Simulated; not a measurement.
# Stack of 1T-FeClI under MoSi2As4, upper layer turned by 180° in a perpendicular field

What dipole does a perpendicular field induce in the stack of 1T-FeClI under MoSi2As4, upper layer turned by 180°? A positive field points along +c.

Method: plane-wave DFT, PBE-D3(BJ), built-in PAW.

This is a report of a sequence of runs, with most program output left out.

## 1. The structure

The cell holds 10 atoms: 1 I, 1 Fe, 1 Cl, 4 As, 2 Si and 1 Mo. Cell: a = 3.617 Å, b = 3.617 Å, c = 60.190 Å, α = 90.0°, β = 90.0°, γ = 120.0°. Regions: layer 1: 1T-FeClI, 3 atoms (1 I, 1 Fe and 1 Cl); layer 2: MoSi2As4, 7 atoms (4 As, 2 Si and 1 Mo). Vacuum lies along c.

## 2. Relaxing the slab

The starting cell is a guess, so the in-plane lattice and the atoms are relaxed first, with the slab cut off from its images along the normal.

File input.yaml:

```yaml
crystal:
  lattice:
    - [3.616991, 0.0, 0.0]
    - [-1.8084955, 3.1324060913, 0.0]
    - [0.0, 0.0, 60.189645987]
  atoms:
    - { symbol: I, position: [0.6666666667, 0.3333333333, 0.3788026932] }
    - { symbol: Fe, position: [0.0, 0.0, 0.4064408447], spin: 4.0 }
    - { symbol: Cl, position: [0.3333333333, 0.6666666667, 0.4224876908] }
    - { symbol: As, position: [0.3333333333, 0.6666666667, 0.473160858] }
    - { symbol: Si, position: [0.0, 0.0, 0.4858203631] }
    - { symbol: As, position: [0.0, 0.0, 0.5228699248] }
    - { symbol: Mo, position: [0.3333333333, 0.6666666667, 0.5471790824] }
    - { symbol: As, position: [0.0, 0.0, 0.5714882401] }
    - { symbol: Si, position: [0.0, 0.0, 0.6085378018] }
    - { symbol: As, position: [0.3333333333, 0.6666666667, 0.6211973068] }
  periodic: [true, true, false]
magnetization:
  spin_polarized: true
kpoints:
  mp_grid: { grid: [12, 12, 1] }
hamiltonian:
  xc: pbe
  dispersion: d3bj
scf:
  occupations: { method: fermi_dirac, width: 0.05 }
  convergence: { dr2_threshold: 1.0e-09 }
relax:
  f_tol: 0.004
  max_steps: 90
  cell: {}
output:
  write_potential: true
  write_density: true
  volumetric_format: npy
```

Command:

```sh
> dft run input.yaml --threads 4 --pin off --max-ram 12288MiB --backend cpu --events-out ev --progress --plain --runs-dir out
```

Elapsed: 30 min, on 4 threads of Arm Neoverse V2, shared host; peak memory 2.6 GiB; 1.9 h of CPU time.

Step by step:

```csv
step,energy less that of the first step (eV),largest force component (eV/Å),volume (Å³)
1,0.0000,3.2307,681.94
2,-1.0505,1.4619,685.11
3,-1.4547,0.8137,686.38
4,-1.7201,0.4855,685.69
5,-1.8867,0.1915,680.89
6,-2.0211,3.2217,677.12
7,-1.7709,1.7101,689.77
8,-2.0168,1.0508,683.60
9,-2.0884,0.6509,680.00
10,-2.1197,0.5082,679.17
11,-2.1438,0.2816,673.90
12,-2.1452,0.2621,673.51
13,-2.1483,0.1403,674.57
14,-2.1495,0.1410,676.11
15,-2.1500,0.0929,675.88
16,-2.1503,0.0109,675.49
17,-2.1503,0.0033,675.31
18*,-2.1500,0.0033,675.31
```

Relaxation steps marked * repeat the geometry before them on a plane-wave basis chosen anew for their cell, so energy and pressure can jump there. Relaxation steps 7, 8 were tried and not accepted.

The run keeps the 6 symmetry operations that it works with, so distortions that break them were not tested.

```csv
cell as run,before,after,change
a (Å),3.617,3.599,-0.5 %
b (Å),3.617,3.599,-0.5 %
```

The atoms that moved most (Å, along periodic axes as changes of fractional coordinates times the final cell, across vacuum about the mean position):

| atom | dx | dy | dz | length |
| --- | --- | --- | --- | --- |
| I1 | 0.000 | 0.000 | -1.198 | 1.198 |
| Fe2 | 0.000 | 0.000 | -1.058 | 1.058 |
| As10 | 0.000 | 0.000 | 0.908 | 0.908 |
| Cl3 | 0.000 | 0.000 | -0.654 | 0.654 |
| Si9 | 0.000 | 0.000 | 0.555 | 0.555 |
| As8 | 0.000 | 0.000 | 0.439 | 0.439 |
| Mo7 | 0.000 | 0.000 | 0.416 | 0.416 |
| As6 | 0.000 | 0.000 | 0.392 | 0.392 |

This step gave:

| Property | Result |
| --- | --- |
| energy at zero smearing | -38730.2240 eV |
| total moment | 3.939 μB |

Site moment by atom:

```csv
atom,site moment (μB)
I1,0.19
Fe2,3.35
Cl3,0.14
As4,0.00
Si5,0.00
As6,0.00
Mo7,0.00
As8,0.00
Si9,0.00
As10,0.00
```

The lattice constant a goes from 3.617 to 3.599 Å.

## 3. Single point, field 0

A sawtooth potential applies the field, turning back in the middle of the vacuum. With the dipole correction the typed value is the field outside the slab. The induced dipole is small, so the SCF threshold is tight.

The cell differs from the one that the last finished run ended in (c 60.190 → 34.695 Å).

File input.yaml:

```yaml
crystal:
  lattice:
    - [3.5993636858, 0.0, 0.0]
    - [-1.7996818429, 3.1171403894, 0.0]
    - [0.0, 0.0, 34.6952553083]
  atoms:
    - { symbol: I, position: [0.6666666667, 0.3333333333, 0.2594014634], spin: 0.19 }
    - { symbol: Fe, position: [0.0, 0.0, 0.311394405], spin: 3.35 }
    - { symbol: Cl, position: [0.3333333333, 0.6666666667, 0.3508794738], spin: 0.14 }
    - { symbol: As, position: [0.3333333333, 0.6666666667, 0.4554560928] }
    - { symbol: Si, position: [0.0, 0.0, 0.4875206589] }
    - { symbol: As, position: [0.0, 0.0, 0.5551542267] }
    - { symbol: Mo, position: [0.3333333333, 0.6666666667, 0.5980323564] }
    - { symbol: As, position: [0.0, 0.0, 0.6408575471] }
    - { symbol: Si, position: [0.0, 0.0, 0.7084635486] }
    - { symbol: As, position: [0.3333333333, 0.6666666667, 0.7405985366] }
magnetization:
  spin_polarized: true
kpoints:
  mp_grid: { grid: [18, 18, 1] }
  band_path:
    path: [[0, 0, 0], [0.5, 0, 0], [0.33333333, 0.33333333, 0], [0, 0, 0]]
    npoints: 16
hamiltonian:
  xc: pbe
  dispersion: d3bj
scf:
  occupations: { method: fermi_dirac, width: 0.02585 }
  convergence: { dr2_threshold: 1.0e-10 }
efield:
  axis: 3
  dipole_correction: true
  ramp_position: 0.97
  ramp_width: 0.06
  amplitude: 0
output:
  dos: { projected: true, e_range: [-6, 5] }
  bader: true
  write_potential: true
  write_density: true
  volumetric_format: npy
  elf: true
```

It took 3.4 min on 4 threads; peak memory 2.6 GiB.

Numbers from this step:

```yaml
energy_at_zero_smearing: -38730.2271 eV
total_moment: 3.951 μB
work_function_upper_face: 4.982 eV
work_function_lower_face: 4.467 eV
dipole_along_the_normal: -0.03193 e·Å
step_between_the_vacuum_levels: 0.5150 eV
```

Running mean over a fixed 2.7 Å (it still follows the layers) of the planar mean; the ramp of the sawtooth is left out. Electron's electrostatic potential energy less the Fermi level against z:

```
z (Å)  electron's electrostatic potential energy less the Fermi level (eV)
    4                                                                 4.47
    5                                                                 4.46
    6                                                                 4.40
    7                                                                 3.23
    8                                                                0.281
    9                                                                -2.66
   10                                                                -5.22
   11                                                                -5.91
   12                                                                -4.03
   13                                                                0.213
   14                                                                 2.70
   15                                                                0.323
   16                                                                -4.49
   17                                                                -4.37
   18                                                                -2.70
   19                                                                -2.12
   20                                                                -6.76
   21                                                                -7.46
   22                                                                -4.67
   23                                                                -1.57
   24                                                                -3.99
   25                                                                -5.04
   26                                                                -2.30
   27                                                                 2.21
   28                                                                 4.56
   29                                                                 4.96
   30                                                                 4.98
   31                                                                 4.98
```

The density of states has structure finer than the step of the table below, so its rows give means over 0.25 eV, whole bins alone (the curve runs from -6 to 1.99 eV). Peaks (eV: height): total -4.810: 11.6, -4.700: 21.2, -4.040: 12.9, -3.110: 17.0, -2.580: 12.6, -2.090: 12.5, -1.510: 15.1; up -4.700: 17.1, -4.130: 7.33, -2.970: 7.65, -2.750: 8.18, -2.580: 9.44, -2.140: 7.39, -1.510: 9.61; down -5.230: 6.96, -4.210: 8.63, -4.040: 9.70, -3.110: 11.7, 0.480: 8.99, 1.390: 8.32, 1.550: 9.24.

Table of density of states by energy, zero at the Fermi level; means over each step; values in states/eV a cell:

```csv
energy (eV),total,up,down
-5.75,3.09,1.91,1.18
-5.50,4.75,2.54,2.22
-5.25,4.87,2.09,2.79
-5.00,3.50,1.93,1.57
-4.75,11.8,8.27,3.49
-4.50,4.61,2.47,2.13
-4.25,6.94,2.84,4.10
-4.00,8.55,3.45,5.10
-3.75,7.87,4.09,3.78
-3.50,6.37,3.84,2.53
-3.25,7.99,4.46,3.53
-3.00,10.2,5.30,4.88
-2.75,7.20,4.72,2.48
-2.50,9.74,6.26,3.48
-2.25,8.66,4.69,3.96
-2.00,8.67,4.50,4.17
-1.75,5.17,2.77,2.40
-1.50,11.1,5.98,5.14
-1.25,7.51,4.31,3.20
-1.00,6.19,4.03,2.16
-0.75,5.53,3.31,2.21
-0.50,4.98,2.36,2.62
-0.25,4.81,1.27,3.55
0.00,2.44,0.486,1.96
0.25,3.78,0,3.78
0.50,3.06,0,3.06
0.75,0.357,0.178,0.179
1.00,3.14,0.624,2.52
1.25,5.39,1.35,4.03
1.50,7.40,2.16,5.23
1.75,4.81,2.40,2.41
```

Projected DOS per atom over height of the atomic layer and energy from the Fermi level. Layers: I Fe Cl As Si As Mo As Si As from below.

Ten even steps from '_' (0.00 states/eV) to '@' (3.70 states/eV), each cell a mean:
```
______......--......
..**________**______
__==________::______
____________________
__@@________________
__++________..______
..==________==______
..____..__..++..__..
::::__::__::--..__..
....__--..--++--..--
....__::....--..__::
::::..::..::--::..--
..**..::....::....::
--##........::......
====................
--::--......::......
--::++..............
....::........::..__
..++**..............
::..==______________
--..++______________
....--______________
```
Columns: height of the atomic layer (Å) from 9 to 25.7 (not evenly spaced); rows upwards: energy from the Fermi level (eV) from -5.96 to 1.96.

Projected DOS per atom, spin up over height of the atomic layer and energy from the Fermi level. Layers: I Fe Cl As Si As Mo As Si As from below.

Ten even steps from '_' (0.00 states/eV) to '@' (2.63 states/eV), each cell a mean:
```
______....__::__....
____________==______
____________..______
____________________
____________________
____________________
..__________--______
::________..--..____
--::....__..::..__..
..::..::__::--::__::
__..__..__..::..__..
__::::......::....::
..%%................
..@@..______..______
..++....____..____..
----..____......____
::::______......____
....______..__..____
::****......__......
__..::______________
::..--______________
....--______________
```
Columns: height of the atomic layer (Å) from 9 to 25.7 (not evenly spaced); rows upwards: energy from the Fermi level (eV) from -5.96 to 1.96.

Projected DOS per atom, spin down over height of the atomic layer and energy from the Fermi level. Layers: I Fe Cl As Si As Mo As Si As from below.

Values in states/eV, 22 rows by 10 columns, each cell a mean:
```
0.01 0.05 0.01 0.25 0.26 0.20 0.73 0.22 0.29 0.28
0.55 2.28 0.27 0.10 0.11 0.15 1.26 0.15 0.12 0.11
0.21 1.76 0.20 0.04 0.07 0.06 0.52 0.06 0.07 0.04
0.01 0.21 0.00 0.00 0.01 0.01 0.14 0.01 0.01 0.00
0.17 3.70 0.08 0.00 0.00 0.00 0.01 0.00 0.00 0.00
0.13 1.91 0.07 0.02 0.01 0.02 0.21 0.01 0.01 0.02
0.04 1.68 0.05 0.06 0.04 0.11 0.81 0.11 0.03 0.05
0.02 0.04 0.00 0.22 0.10 0.26 0.97 0.26 0.10 0.21
0.14 0.07 0.02 0.35 0.13 0.39 0.60 0.37 0.12 0.32
0.22 0.11 0.03 0.72 0.21 0.59 1.01 0.61 0.19 0.68
0.36 0.14 0.02 0.40 0.19 0.34 0.58 0.31 0.18 0.39
0.54 0.16 0.03 0.55 0.29 0.43 0.65 0.45 0.30 0.64
0.41 0.10 0.04 0.42 0.29 0.34 0.42 0.36 0.29 0.47
1.08 0.17 0.35 0.27 0.23 0.27 0.40 0.27 0.23 0.28
1.24 0.22 0.30 0.27 0.22 0.24 0.36 0.23 0.23 0.27
0.35 0.20 0.74 0.22 0.19 0.32 0.38 0.32 0.19 0.23
0.54 0.29 1.88 0.22 0.24 0.37 0.33 0.35 0.23 0.22
0.24 0.12 0.94 0.21 0.22 0.37 0.26 0.39 0.23 0.19
0.16 0.08 0.65 0.26 0.31 0.32 0.26 0.33 0.32 0.26
0.67 0.14 0.83 0.09 0.08 0.07 0.02 0.06 0.07 0.08
0.50 0.27 0.98 0.07 0.05 0.03 0.01 0.04 0.06 0.06
0.25 0.16 0.38 0.05 0.05 0.02 0.01 0.02 0.05 0.05
```
Columns: height of the atomic layer (Å) from 9 to 25.7 (not evenly spaced); rows upwards: energy from the Fermi level (eV) from -5.96 to 1.96.

Deep bands are left out, so band numbers here count from the lowest band kept and differ from the log's. The electronic bands at the labelled points (eV, zero at the Fermi level; # counts the bands kept):

```
  point  up #20  up #22  up #23  up #24  down #19  down #20  down #21  down #22
      Γ   -0.44   -0.07    0.06    0.06     -0.28     -0.28     -0.09      0.14
halfway   -1.42   -1.13   -0.58   -0.47     -0.58     -0.36      0.19      0.40
      M   -1.72   -1.02   -0.71   -0.51     -0.54     -0.51      0.31      0.53
halfway   -1.60   -1.14   -1.00   -0.37     -0.37     -0.17      0.29      0.46
      K   -1.89   -1.03   -0.75   -0.03     -0.03      0.12      0.20      0.35
halfway   -1.50   -1.10   -0.98   -0.65     -0.65     -0.13      0.08      0.48
      Γ   -0.44   -0.07    0.06    0.06     -0.28     -0.28     -0.09      0.14
```

Spin density in the ca plane at fractional y = 1.000, with atoms of Fe and Si and As within 0.2 Å of it.

Ten even steps from '0' (0.0 e/Å³) to '9' (6.7 e/Å³), each cell a mean:
```
00000000000026300000000000000000000000000000
00000000000000000000000000000000000000000000
00000000000000000000000000000000000000000000
00000000000000000000000000000000000000000000
00000000000000000000000000000000000000000000
00000000000000000000000000000000000000000000
00000000000000000000000000000000000000000000
00000000000012100000000000000000000000000000
00000000000049510000000000000000000000000000
```
Columns run along c (16.0 Å, from fractional 0.17 to 0.63 of the cell), rows up along a (3.6 Å). Atoms in or near the plane, at fractional coordinates: Fe at (0.31, 0.00), Si at (0.49, 0.00), As at (0.56, 0.00).

ELF in the ca plane at fractional y = 1.000, with atoms of Fe and Si and As within 0.2 Å of it. It is the smooth field of the valence electrons, not physical close to the nuclei.

Ten even steps from '0' (0.00) to '9' (0.82), each cell a mean:
```
00000000000000000001111488521000000001354337
00000000000000001234442234212210000123589867
00000000000000024678775211136653000356689975
00000000000000147888887411379985101587767652
00000000000000247988787411479986201688766541
00000000000000136888886311258874101477778864
00000000000000012466663122124431000234689986
00000000000000000112221366411100000012477547
00000000000000000000111599621000000001343447
```
Columns run along c (16.0 Å, from fractional 0.05 to 0.52 of the cell), rows up along a (3.6 Å). Atoms in or near the plane, at fractional coordinates: Fe at (0.31, 0.00), Si at (0.49, 0.00).

Electrostatic potential energy in the ca plane at fractional y = 1.000, with atoms of Fe and Si and As within 0.2 Å of it. With pseudopotentials it is smooth inside the atoms' cores, unlike the true potential.

Ten even steps from '0' (-43 eV) to '9' (8 eV), each cell a mean:
```
99999999999999999999997200168999999999861001
99999999999999999999998633589999999999986336
99999999999999999998889888899999999999888888
99999999999999999987788999998999999998888999
99999999999999999987678999998899999998778999
99999999999999999988789999999999999999888889
99999999999999999999998866789999999999987667
99999999999999999999998410279999999999973003
99999999999999999999996100058999999999861001
```
Columns run along c (16.0 Å, from fractional 0.05 to 0.52 of the cell; values clipped at the 3rd and 97th percentile), rows up along a (3.6 Å). Atoms in or near the plane, at fractional coordinates: Fe at (0.31, 0.00), Si at (0.49, 0.00).

The work function of the upper face is 4.98 eV.

## 4. Single point, field 0.1 V/Å

Edit input.yaml of step 3 so:

```diff
@@ -34,6 +34,4 @@
   ramp_width: 0.06
-  amplitude: 0
+  amplitude: 0.1
 output:
-  dos: { projected: true, e_range: [-6, 5] }
-  bader: true
   write_potential: true
@@ -41,2 +39 @@
   volumetric_format: npy
-  elf: true
```

Run time: 3.1 min. Hardware: 4 threads; peak memory 2.6 GiB.

The dipole is 0.0846 e·Å, 0.117 e·Å from its value without field.

## 5. Atoms held, field -0.1 V/Å

Edit input.yaml of step 4 so:

```diff
@@ -34,3 +34,3 @@
   ramp_width: 0.06
-  amplitude: 0.1
+  amplitude: -0.1
 output:
```

The job ended after 3.2 min (4 threads; peak memory 2.6 GiB; 13 min of CPU time).

The dipole is -0.148 e·Å, -0.116 e·Å from its value without field.

## 6. Single point, field 0.2 V/Å

Edit input.yaml of step 5 so:

```diff
@@ -34,3 +34,3 @@
   ramp_width: 0.06
-  amplitude: -0.1
+  amplitude: 0.2
 output:
```

It took 3.5 min on 4 threads; peak memory 2.6 GiB; 14 min of CPU time.

The dipole is 0.201 e·Å, 0.233 e·Å from its value without field.

## 7. Atoms held, field -0.2 V/Å

Edit input.yaml of step 6 so:

```diff
@@ -34,3 +34,3 @@
   ramp_width: 0.06
-  amplitude: 0.2
+  amplitude: -0.2
 output:
```

Elapsed: 3.3 min, on 4 threads; peak memory 2.5 GiB; 13 min of CPU time.

The dipole is -0.262 e·Å, -0.230 e·Å from its value without field.

## 8. Single point, field 0.35 V/Å

Edit input.yaml of step 7 so:

```diff
@@ -32,6 +32,8 @@
   dipole_correction: true
-  ramp_position: 0.97
-  ramp_width: 0.06
-  amplitude: -0.2
+  ramp_position: 0.9511
+  ramp_width: 0.092
+  amplitude: 0.35
 output:
+  dos: { projected: true, e_range: [-6, 5] }
+  bader: true
   write_potential: true
@@ -39 +41,2 @@
   volumetric_format: npy
+  elf: true
```

Wall time 3.9 min (4 threads); peak memory 2.6 GiB.

The dipole is 0.377 e·Å, 0.409 e·Å from its value without field.

[end of part 1 of 2]

[Logs are printed without paths, hosts, clocks, repeated set-up lines and the standing remarks that a program may print on its own settings, such as how far it seeks lower states.]

[Hosts, paths, dates, database ids (printed as entryN), source tags and the programs' standing remarks are cut or masked in the printed files.]

[Maps of the electrostatic potential energy from the program leave out the sawtooth potential of an applied field or a dipole correction, so their vacuum need not be flat; planar profiles and work functions include it.]

[The density of states shown here was stored with 400 of the rows of the run's finer table, so its peaks can read low, often by over a quarter, or be missed, and its means over a window can be off by a tenth or more.]
